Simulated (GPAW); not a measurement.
# Polarising 1T-PtSSe monolayer with a field along the normal

The dipole of the cell at several fields, atoms fixed. What does the strongest field give, and what length does the slope stand for?

How it was computed: GPAW 26.7.0, plane waves (400 eV), PAW setups, PBE, 9×9 mesh, a dipole layer in the vacuum; geometry relaxed without an applied field with GPAW. The cell's area is 11.60 Å², and e/ε0 = 180.95 V Å.

Results, with one row withheld:

```
field (V/Å)  dipole (e Å)
       −0.2       −0.1067
       −0.1       −0.0769
      −0.05       −0.0619
       0.05       −0.0320
        0.1       −0.0171
        0.2        0.0128
        0.3             ?
```

Q: What is the dipole at 0.3 V/Å?

Worked answer. A line through the 6 points has the slope α = 0.299 e Å per V/Å and the intercept p₀ = −0.0470 e Å (r.m.s. residual 2.7e−05). At 0.3 V/Å it gives p = −0.0470 + 0.299 × 0.3 = 0.0427 e Å; the run gives 0.0428 e Å, so the response stays linear to 0.2 % of the induced part. Dividing by ε0 and the area: α/(ε0 A) = 0.299 × 180.95 / 11.60 = 4.66 Å, against 2.54 Å between the outer nuclei. For a gapped layer this length is t(1 − 1/ε), so it fixes ε only once a thickness t is chosen.

Caveats: This is the electronic response alone; ions that move would add to it in polar layers. No run was spin-polarised, so magnetic states weren't tested. Spin-orbit coupling is left out, which matters for the heavier atoms here. Layers with unlike faces were relaxed with their cell in a fully periodic cell without the dipole layer, so their atoms felt a small spurious field.

Wall times in the study that this comes from, which may hold more runs than are used here (GPAW, PBE, PtSeS, 3 atoms, k-mesh 9×9), all on 1 thread of Arm Neoverse V2, shared host:

| run | cutoff | runs | wall time |
| --- | --- | --- | --- |
| relaxation | 600 eV | 1 | 6.8 min |
| whole script | 400 eV | 8 | 24 to 89 s each |

[Logs are printed without paths, hosts, clocks, repeated set-up lines and the standing remarks that a program may print on its own settings, such as how far it seeks lower states.]
